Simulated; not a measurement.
**The 1T-ZrSSe monolayer under a gate**

How does the 1T-ZrSSe monolayer take up charge from its gate?

Calculated with an electronic-structure code; plane-wave DFT, PBE-D3(BJ), built-in PAW, in the first sound run; inputs show where later runs differ.

## (1) The structure

The cell holds 3 atoms: 1 Se, 1 Zr and 1 S. Cell: a = 3.740 Å, b = 3.740 Å, c = 37.602 Å, α = 90.0°, β = 90.0°, γ = 120.0°. Vacuum lies along c.

As a file:

```cif
data_structure
_symmetry_space_group_name_H-M 'P 1'
_symmetry_Int_Tables_number 1
_cell_length_a 3.7400
_cell_length_b 3.7400
_cell_length_c 37.6023
_cell_angle_alpha 90.000
_cell_angle_beta 90.000
_cell_angle_gamma 120.000
_cell_volume 455.50
loop_
_atom_site_label
_atom_site_type_symbol
_atom_site_fract_x
_atom_site_fract_y
_atom_site_fract_z
_atom_site_occupancy
Se1 Se 0.66667 0.33333 0.45609 1
Zr2 Zr 0.00000 0.00000 0.50329 1
S3 S 0.33333 0.66667 0.54391 1
```

## (2) Relaxation

The starting cell is a guess, so the in-plane lattice and the atoms are relaxed first, with the slab cut off from its images along the normal.

The input, input.yaml:

```yaml
crystal:
  lattice:
    - [3.74, 0.0, 0.0]
    - [-1.87, 3.2389350102, 0.0]
    - [0.0, 0.0, 37.6022577791]
  atoms:
    - { symbol: Se, position: [0.6666666667, 0.3333333333, 0.4560896343] }
    - { symbol: Zr, position: [0.0, 0.0, 0.5032857557] }
    - { symbol: S, position: [0.3333333333, 0.6666666667, 0.5439103657] }
  periodic: [true, true, false]
kpoints:
  mp_grid: { grid: [12, 12, 1] }
hamiltonian:
  xc: pbe
  dispersion: d3bj
scf:
  occupations: { method: fermi_dirac, width: 0.05 }
  convergence: { dr2_threshold: 1.0e-09 }
relax:
  f_tol: 0.004
  max_steps: 90
  cell: {}
output:
  write_potential: true
  write_density: true
  volumetric_format: npy
```

Launch:

```console
$ dft run input.yaml --threads 4 --pin off --max-ram 8192MiB --backend cpu --events-out ev --progress --plain --runs-dir out
```

Numbers of over 12 decimals in the logs are rounded to 6 here.

The program printed:

```text
Warning: relax.cell: scf.convergence.dr2_threshold = 1e-9 eV is looser than the 1.69539358454e-10 eV advised for a relaxation that steers and ends on the stress (1e-10 eV for each atom of the cell: 3, times the square of relax.cell.stress_2d_tol = 0.05 N/m over 13.3 Å (the atoms' height at the walk's start and 5 Å past either face), 3.759e-2 GPa, over a crystal's default 0.05). What an SCF threshold leaves in a stress goes as its square root, and in the free energy as the threshold itself, and one threshold admits the most on a small cell: [figures from the program's tests cut] Set scf.convergence.dr2_threshold to 1.69539358454e-10 eV or tighter. [rest of the remark cut]
Engine: dft, x86_64-unknown-linux-gnu
Pseudopotentials: kind: paw
Pseudopotential: Se, paw, valence charge 16, recommended cutoff 420 eV (normal), Se.paw
Pseudopotential: Zr, paw, valence charge 12, recommended cutoff 420 eV (normal), Zr.paw
Pseudopotential: S, paw, valence charge 6, recommended cutoff 420 eV (normal), S.paw
Functional definition: PBE
  parameter kappa = 0.804
  parameter beta = 0.066725
  exchange = pbe_x(kappa = kappa, mu = beta*pi^2/3)
  correlation = pbe_c(beta = beta)
Crystal: 3 atoms, lattice volume = 455.499 Å³
Basis set: ecut = 420 eV, 8957 PW (Γ), exchange–correlation on 50×50×512 points (8 copies of the dense FFT grid, shifted against one another)
Bands: 21, of which v1, the nominal top of the filled ones, is band 17 counted from 1 (16 counted from 0)
Symmetry: 6 space group operations
Space group: P3m1 (ITA 156), of the structure as read, at distance tolerance 7.7e-5 Å
k-points: 19 of 144 (time reversal used)
Non-local potential: Se, projectors of the file, l = 0: 2, l = 1: 2, l = 2: 3, l = 3: 1
Non-local potential: Zr, projectors of the file, l = 0: 3, l = 1: 2, l = 2: 2, l = 3: 2
Non-local potential: S, projectors of the file, l = 0: 2, l = 1: 2, l = 2: 2
PAW form: soft (Blöchl's): semilocal exchange-correlation on the pseudo side does not see the compensation charge
PAW one-centre angular grid: Se, 590 points (default); XC on 64 Gauss nodes
PAW one-centre angular grid: Zr, 590 points (default); XC on 64 Gauss nodes
PAW one-centre angular grid: S, 110 points (default); XC on 64 Gauss nodes
Initial density: superposition of atomic densities (neutral atoms: chi_scale 0, normalization atom), corrected by the library's trained network
Initial wavefunctions: pseudopotential atomic-orbital guess
Functional: x = pbe(κ = 0.804, μ = 0.219515), c = pbe(β = 0.066725)
SCF iter   1: F=—  HF=-10559.918706 eV  |F-HF|=—  |Δ(HF+E_count)|=         —  Δρ=9.20e-4  dr2=3.99e-2  ethr=1.77e-3  ⟨swp⟩=11.2  Hψ=2732  notcnv=0
preconditioner: auto → Resta (q_TF=auto, 1.770 Å⁻¹)  ε∞=1.9  [insulator: Δε(μ)=0.386 eV  Ē_g=7.173 eV  σ=0.050 eV  W_gap=0.95  n_scr=20 (ndim 8)  ℏωp=7.0 eV  f_vac=0.810  D(μ)=0.04/eV (n_scr^D=0)  ε∞_Penn≈1.9  vacuum switching on, ρ_ref=3.7e-3 e/Å³]
SCF iter   2: F=—  HF=-10559.928759 eV  |F-HF|=—  |Δ(HF+E_count)|=   1.01e-2  Δρ=1.73e-3  dr2=1.45e-1  ethr=1.17e-4  ⟨swp⟩=4.1  Hψ=923  notcnv=0
preconditioner: auto → LDOS  [insulator: Δε(μ)=0.272 eV  Ē_g=7.164 eV  σ=0.050 eV  W_gap=0.86  n_scr=20 (ndim 8)  ℏωp=7.0 eV  f_vac=0.810  D(μ)=0.11/eV (n_scr^D=2)  ε∞_Penn≈1.9  β→1.0]
SCF iter   3: F=—  HF=-10559.916947 eV  |F-HF|=—  |Δ(HF+E_count)|=   1.18e-2  Δρ=3.85e-4  dr2=2.01e-3  ethr=1.17e-4  ⟨swp⟩=2.9  Hψ=646  notcnv=0
SCF iter   4: F=—  HF=-10559.916440 eV  |F-HF|=—  |Δ(HF+E_count)|=   5.07e-4  Δρ=9.47e-5  dr2=7.46e-5  ethr=5.91e-6  ⟨swp⟩=3.1  Hψ=678  notcnv=0
SCF iter   5: F=—  HF=-10559.916464 eV  |F-HF|=—  |Δ(HF+E_count)|=   2.33e-5  Δρ=2.85e-5  dr2=1.38e-5  ethr=2.19e-7  ⟨swp⟩=3.1  Hψ=765  notcnv=0
SCF iter   6: F=—  HF=-10559.916469 eV  |F-HF|=—  |Δ(HF+E_count)|=   4.94e-6  Δρ=1.40e-5  dr2=2.95e-6  ethr=4.05e-8  ⟨swp⟩=3.0  Hψ=633  notcnv=0
SCF iter   7: F=—  HF=-10559.916549 eV  |F-HF|=—  |Δ(HF+E_count)|=   8.04e-5  Δρ=4.42e-6  dr2=1.94e-7  ethr=8.67e-9  ⟨swp⟩=2.9  Hψ=665  notcnv=0
SCF iter   8: F=—  HF=-10559.916549 eV  |F-HF|=—  |Δ(HF+E_count)|=   1.16e-7  Δρ=1.61e-6  dr2=2.52e-8  ethr=5.70e-10  ⟨swp⟩=2.8  Hψ=723  notcnv=0
SCF iter   9: F=—  HF=-10559.916549 eV  |F-HF|=—  |Δ(HF+E_count)|=   1.45e-8  Δρ=3.39e-7  dr2=1.33e-9  ethr=7.41e-11  ⟨swp⟩=2.7  Hψ=675  notcnv=0
SCF iter  10: F=-10559.916549 eV  HF=-10559.916549 eV  |F-HF|=1.17e-9  |Δ(HF+E_count)|=   1.93e-9  Δρ=7.30e-8  dr2=1.74e-11  ethr=2.94e-12  ⟨swp⟩=11.1  Hψ=2887  notcnv=0
SCF 1 converged in 10 iterations: F = -10559.916549 eV  dr2 = 1.74e-11
  greatest PAW one-centre occupation: 1.000 electrons in one spin orbital (limit 2), on the Se atom at site 0 (counted from 0), in its partial waves of l = 2
relax step   1: F+E_penalty+E_count = -10559.91654916 eV  Δ(F+E_penalty+E_count) = +0.000e0 eV  max|allowed force component| = 1.395e0 eV/Å  Δτ_max = 0.0000 Å  P = -3.663 N/m  Ω = 455.499 Å³  fix = [c, alpha, beta]  reactions: c +0.000 N/m  (10 SCF iters, accepted)
Crystal: 3 atoms, lattice volume = 451.346 Å³
Basis set: ecut = 420 eV, 8861 PW (Γ), exchange–correlation on 50×50×512 points (8 copies of the dense FFT grid, shifted against one another)
Initial density: handed on by an earlier stage of this run
Initial wavefunctions: those handed on with the density
iter 1 solved again at ethr=8.18e-4 eV; its pass at ethr=3.10e-3 eV (dr2=2.78e-1 eV) is discarded
SCF iter   1: F=—  HF=-10560.153660 eV  |F-HF|=—  |Δ(HF+E_count)|=         —  Δρ=4.24e-3  dr2=3.03e-1  ethr=8.18e-4  ⟨swp⟩=2.0  Hψ=3187  notcnv=0
eigensolver tolerance schedule calibrated: the retry pair's looser diagonalisation under-reported the residual by θ = 0.08 (0.14/decade); ethr = c·dr2/N_el runs at the constant in force after the calibration composes with the one it found (an armed cap, an earlier calibration), c = 4.9e-2
preconditioner: auto → Resta (q_TF=auto, 1.773 Å⁻¹)  ε∞=1.9  [insulator: Δε(μ)=0.758 eV  Ē_g=7.555 eV  σ=0.050 eV  W_gap=1.00  n_scr=20 (ndim 8)  ℏωp=7.0 eV  f_vac=0.820  D(μ)=0.00/eV (n_scr^D=0)  ε∞_Penn≈1.9  vacuum switching on, ρ_ref=4.1e-3 e/Å³]
SCF iter   2: F=—  HF=-10560.113995 eV  |F-HF|=—  |Δ(HF+E_count)|=   3.97e-2  Δρ=3.00e-3  dr2=1.09e-1  ethr=4.41e-4  ⟨swp⟩=4.3  Hψ=880  notcnv=0
SCF iter   3: F=—  HF=-10560.092484 eV  |F-HF|=—  |Δ(HF+E_count)|=   2.15e-2  Δρ=9.54e-4  dr2=5.09e-3  ethr=1.58e-4  ⟨swp⟩=3.2  Hψ=818  notcnv=0
SCF iter   4: F=—  HF=-10560.092936 eV  |F-HF|=—  |Δ(HF+E_count)|=   4.53e-4  Δρ=5.70e-4  dr2=1.08e-2  ethr=7.40e-6  ⟨swp⟩=3.4  Hψ=873  notcnv=0
[...]
SCF 2 converged in 10 iterations: F = -10560.091954 eV  dr2 = 1.80e-10
relax step   2: F+E_penalty+E_count = -10560.09195411 eV  Δ(F+E_penalty+E_count) = -1.754e-1 eV  max|allowed force component| = 6.562e-1 eV/Å  Δτ_max = 0.1950 Å  P = +0.994 N/m  Ω = 451.346 Å³  energy of the carried Pulay correction = +5.596e-5 eV  fix = [c, alpha, beta]  reactions: c +0.000 N/m  (10 SCF iters, accepted)
Crystal: 3 atoms, lattice volume = 449.448 Å³
Basis set: ecut = 420 eV, 8825 PW (Γ), exchange–correlation on 50×50×512 points (8 copies of the dense FFT grid, shifted against one another)
iter 1 solved again at ethr=9.34e-5 eV; its pass at ethr=3.10e-3 eV (dr2=3.18e-2 eV) is discarded
SCF iter   1: F=—  HF=-10560.134484 eV  |F-HF|=—  |Δ(HF+E_count)|=         —  Δρ=1.38e-3  dr2=2.92e-2  ethr=9.34e-5  ⟨swp⟩=2.1  Hψ=2912  notcnv=0
preconditioner: auto → Resta (q_TF=auto, 1.774 Å⁻¹)  ε∞=1.8  [insulator: Δε(μ)=0.702 eV  Ē_g=7.612 eV  σ=0.050 eV  W_gap=1.00  n_scr=20 (ndim 8)  ℏωp=7.0 eV  f_vac=0.814  D(μ)=0.00/eV (n_scr^D=0)  ε∞_Penn≈1.8  vacuum switching on, ρ_ref=4.2e-3 e/Å³]
SCF iter   2: F=—  HF=-10560.131511 eV  |F-HF|=—  |Δ(HF+E_count)|=   2.97e-3  Δρ=1.04e-3  dr2=1.46e-2  ethr=8.58e-5  ⟨swp⟩=3.1  Hψ=742  notcnv=0
SCF iter   3: F=—  HF=-10560.129053 eV  |F-HF|=—  |Δ(HF+E_count)|=   2.46e-3  Δρ=3.71e-4  dr2=1.11e-3  ethr=4.31e-5  ⟨swp⟩=2.6  Hψ=652  notcnv=0
SCF iter   4: F=—  HF=-10560.129043 eV  |F-HF|=—  |Δ(HF+E_count)|=   9.47e-6  Δρ=2.54e-4  dr2=2.25e-3  ethr=3.27e-6  ⟨swp⟩=3.2  Hψ=756  notcnv=0
SCF iter   5: F=—  HF=-10560.128832 eV  |F-HF|=—  |Δ(HF+E_count)|=   2.11e-4  Δρ=7.98e-5  dr2=8.03e-5  ethr=3.27e-6  ⟨swp⟩=2.8  Hψ=547  notcnv=0
SCF iter   6: F=—  HF=-10560.128810 eV  |F-HF|=—  |Δ(HF+E_count)|=   2.17e-5  Δρ=1.97e-5  dr2=4.58e-6  ethr=2.36e-7  ⟨swp⟩=3.1  Hψ=709  notcnv=0
SCF iter   7: F=—  HF=-10560.128808 eV  |F-HF|=—  |Δ(HF+E_count)|=   2.28e-6  Δρ=4.61e-6  dr2=1.39e-7  ethr=1.35e-8  ⟨swp⟩=3.2  Hψ=680  notcnv=0
SCF iter   8: F=—  HF=-10560.128891 eV  |F-HF|=—  |Δ(HF+E_count)|=   8.29e-5  Δρ=1.27e-6  dr2=1.52e-8  ethr=4.08e-10  ⟨swp⟩=3.5  Hψ=859  notcnv=0
SCF iter   9: F=-10560.128891 eV  HF=-10560.128891 eV  |F-HF|=1.11e-9  |Δ(HF+E_count)|=   2.92e-8  Δρ=2.44e-7  dr2=4.58e-10  ethr=2.94e-12  ⟨swp⟩=10.4  Hψ=3507  notcnv=0
SCF 3 converged in 9 iterations: F = -10560.128891 eV  dr2 = 4.58e-10
relax step   3: F+E_penalty+E_count = -10560.12889079 eV  Δ(F+E_penalty+E_count) = -3.694e-2 eV  max|allowed force component| = 5.609e-2 eV/Å  Δτ_max = 0.0669 Å  P = -0.439 N/m  Ω = 449.448 Å³  energy of the carried Pulay correction = +8.171e-5 eV  fix = [c, alpha, beta]  reactions: c -0.000 N/m  (9 SCF iters, accepted)
[...]
relax step   4: F+E_penalty+E_count = -10560.12999896 eV  Δ(F+E_penalty+E_count) = -1.108e-3 eV  max|allowed force component| = 1.641e-2 eV/Å  Δτ_max = 0.0007 Å  P = -0.121 N/m  Ω = 447.091 Å³  energy of the carried Pulay correction = +1.138e-4 eV  fix = [c, alpha, beta]  reactions: c -0.000 N/m  (8 SCF iters, accepted)
[...]
relax step   5: F+E_penalty+E_count = -10560.13012846 eV  Δ(F+E_penalty+E_count) = -1.295e-4 eV  max|allowed force component| = 3.380e-3 eV/Å  Δτ_max = 0.0019 Å  P = +0.002 N/m  Ω = 445.962 Å³  energy of the carried Pulay correction = +1.293e-4 eV  fix = [c, alpha, beta]  reactions: c +0.000 N/m  (7 SCF iters, accepted)
Initial wavefunctions: pseudopotential atomic-orbital guess (no wavefunctions were taken with the density)
iter 1 solved again at ethr=9.63e-8 eV; its pass at ethr=3.10e-3 eV (dr2=3.27e-5 eV) is discarded
SCF iter   1: F=—  HF=-10560.129904 eV  |F-HF|=—  |Δ(HF+E_count)|=         —  Δρ=7.52e-6  dr2=3.38e-8  ethr=9.63e-8  ⟨swp⟩=6.2  Hψ=4613  notcnv=0
preconditioner: auto → Resta (q_TF=auto, 1.777 Å⁻¹)  ε∞=1.9  [insulator: Δε(μ)=0.623 eV  Ē_g=7.598 eV  σ=0.050 eV  W_gap=1.00  n_scr=20 (ndim 8)  ℏωp=7.0 eV  f_vac=0.815  D(μ)=0.00/eV (n_scr^D=0)  ε∞_Penn≈1.9  vacuum switching on, ρ_ref=4.2e-3 e/Å³]
SCF iter   2: F=—  HF=-10560.129979 eV  |F-HF|=—  |Δ(HF+E_count)|=   7.55e-5  Δρ=3.80e-6  dr2=8.68e-9  ethr=9.95e-11  ⟨swp⟩=4.2  Hψ=1172  notcnv=0
SCF iter   3: F=—  HF=-10560.129979 eV  |F-HF|=—  |Δ(HF+E_count)|=   2.30e-8  Δρ=9.49e-7  dr2=5.31e-9  ethr=2.55e-11  ⟨swp⟩=2.8  Hψ=811  notcnv=0
SCF iter   4: F=-10560.129979 eV  HF=-10560.129979 eV  |F-HF|=3.49e-10  |Δ(HF+E_count)|=  2.27e-10  Δρ=4.10e-7  dr2=5.61e-10  ethr=2.94e-12  ⟨swp⟩=14.6  Hψ=3637  notcnv=0
SCF 6 converged in 4 iterations: F = -10560.129979 eV  dr2 = 5.61e-10
relax step   6: F+E_penalty+E_count = -10560.12997938 eV  Δ(F+E_penalty+E_count) = +1.491e-4 eV  max|allowed force component| = 3.377e-3 eV/Å  Δτ_max = 0.0000 Å  P = +0.003 N/m  Ω = 445.962 Å³  fix = [c, alpha, beta]  reactions: c +0.000 N/m  stress off target by 2.91e-3 N/m on what of the cell is left free  SCF on the basis re-selected at this cell (its energy is not comparable with the rows above)  (4 SCF iters)
basis re-selected at this cell: Δ(F+E_penalty+E_count) = +1.491e-4 eV, ΔP = +0.001 N/m vs the last step (what re-selecting the basis moved, of the pressure what is left beyond the Pulay correction that the steps carried, after the strain that the cell walked since its last selection, with what the two solves' SCF thresholds leave and, on support functions, any second-order correction that the steps lacked; it is no m [...]
SCF converged after 4 iterations
Free energy (F): -10560.129979 eV
Harris-Foulkes:  -10560.129979 eV  (|F-HF|=3.49e-10)
Internal energy: -10560.129910 eV  (E = F + TS)
E sigma→0 (E₀):  -10560.129945 eV
Entropy (-TS):   -0.000070 eV (-0.023 meV/atom)
Fermi energy:    -5.496076 eV
--- Per-component energies (eV) ---
  E_band       = -1003.195401
  E_kinetic    = 558.481096
  E_local      = -73426.505189  (includes V_loc(G=0)·N_el)
  E_nonlocal   = -489.716269
  E_hartree    = 36298.514026
  E_xc         = -363.959184
  E_vxc        = -377.676650  (∫ρ·V_xc dr)
  E_paw        = -5464.579042  (= ΣΔE_a)
  E_vpaw       = 135.195438  (= ΣTr[D̂ρ^β])
  E_aug_tail   = -0.000568  (compensation charges beyond the density's cutoff)
  E_ewald      = 32328.413346
  E_disp       = -0.778126  (pairwise vdW)
  E_smearing   = -0.000070  (= −TS)
  E_closure    = 0.000000  (closes the sum)
  Σ components = -10560.129979   (vs F -10560.129979, Δ=0.00e0)
--- Forces (eV/Å), atoms counted from 1 ---
  atom   1  Se     0.00000000     0.00000000     0.00093506
  atom   2  Zr     0.00000000     0.00000000    -0.00337831
  atom   3  S      0.00000000     0.00000000     0.00244008
  max |Σ_I F_I| component: 3.17e-6 eV/Å
--- 2D stress c σ (N/m, compression-positive) ---
        0.002908       0.000000       0.000000
        0.000000       0.002908       0.000000
        0.000000       0.000000       0.000000
  P = ½ c Tr σ = 0.0029 N/m
--- Band table (eV; the first three rows and the last of 19) ---
  k-point 0: bands = [... 13 lower, -8.6470, -7.0192, -5.7826, -5.7826, -4.5415, -4.5415, -3.7988, -1.0678]
  k-point 1: bands = [... 13 lower, -8.6120, -6.8659, -6.3156, -6.0229, -4.4658, -4.2645, -3.6598, -1.4758]
  k-point 2: bands = [... 13 lower, -8.5300, -7.3739, -6.5720, -6.4121, -4.5653, -3.7829, -3.3765, -1.8749]
  k-point 18: bands = [... 13 lower, -9.1764, -8.0596, -7.8385, -7.7716, -3.7649, -3.3005, -3.0484, -1.1597]
  the weakly bound empty levels are not read free of the cell's end (no_gap_told)
--- Relaxed structure (5 steps of the walk, 5 accepted, 1 SCFs on fresh bases) ---
  F+E_penalty+E_count = -10560.12997938 eV   max|allowed force component| = 3.377e-3 eV/Å   (the final SCF, on the basis selected at the relaxed cell)
  cell:  # Å, volume = 445.9617 Å³
    - [3.700637, -2.9134357298342594e-18, 0]
    - [-1.850319, 3.204846, 0]
    - [0, 0, 37.6022577791]
  atoms:
    - { symbol: Se, position: [0.666667, 0.333333, 0.459454] }
    - { symbol: Zr, position: [0, 0, 0.503290] }
    - { symbol: S, position: [0.333333, 0.666667, 0.540542] }
```

Wall time 18 s (4 threads of AMD EPYC 9R14 (Zen 4), shared host); peak memory 0.84 GiB.

Relaxation path:

```
step  energy less that of the first step (eV)  largest force component (eV/Å)  volume (Å³)
   1                                   0.0000                          1.3952       455.50
   2                                  -0.1754                          0.6562       451.35
   3                                  -0.2123                          0.0561       449.45
   4                                  -0.2135                          0.0164       447.09
   5                                  -0.2136                          0.0034       445.96
  6*                                  -0.2134                          0.0034       445.96
```

Relaxation steps marked * repeat the geometry before them on a plane-wave basis chosen anew for their cell, so energy and pressure can jump there.

The run keeps the 6 symmetry operations that it works with, so distortions that break them were not tested.

```csv
cell as run,before,after,change
a (Å),3.740,3.701,-1.1 %
b (Å),3.740,3.701,-1.1 %
```

The atoms that moved most (Å, along periodic axes as changes of fractional coordinates times the final cell, across vacuum about the mean position):

```csv
atom,dx,dy,dz,length
S3,0.000,0.000,-0.127,0.127
Se1,0.000,0.000,0.127,0.127
```

The relaxed structure:

```xyz
3
Lattice="3.7006 0.0000 0.0000 -1.8503 3.2048 0.0000 0.0000 0.0000 37.6023" Properties=species:S:1:pos:R:3
Se    1.8503    1.0683   17.2765
Zr    0.0000    0.0000   18.9248
S     0.0000    2.1366   20.3256
```

The lattice constant a goes from 3.740 to 3.701 Å.

(Continued in part 2 of 4.)

[Logs are printed without paths, hosts, clocks, repeated set-up lines and the standing remarks that a program may print on its own settings, such as how far it seeks lower states.]

[Hosts, paths, dates, database ids (printed as entryN), source tags and the programs' standing remarks are cut or masked in the printed files.]

[Maps of the electrostatic potential energy from the program leave out the sawtooth potential of an applied field or a dipole correction, so their vacuum need not be flat; planar profiles and work functions include it.]
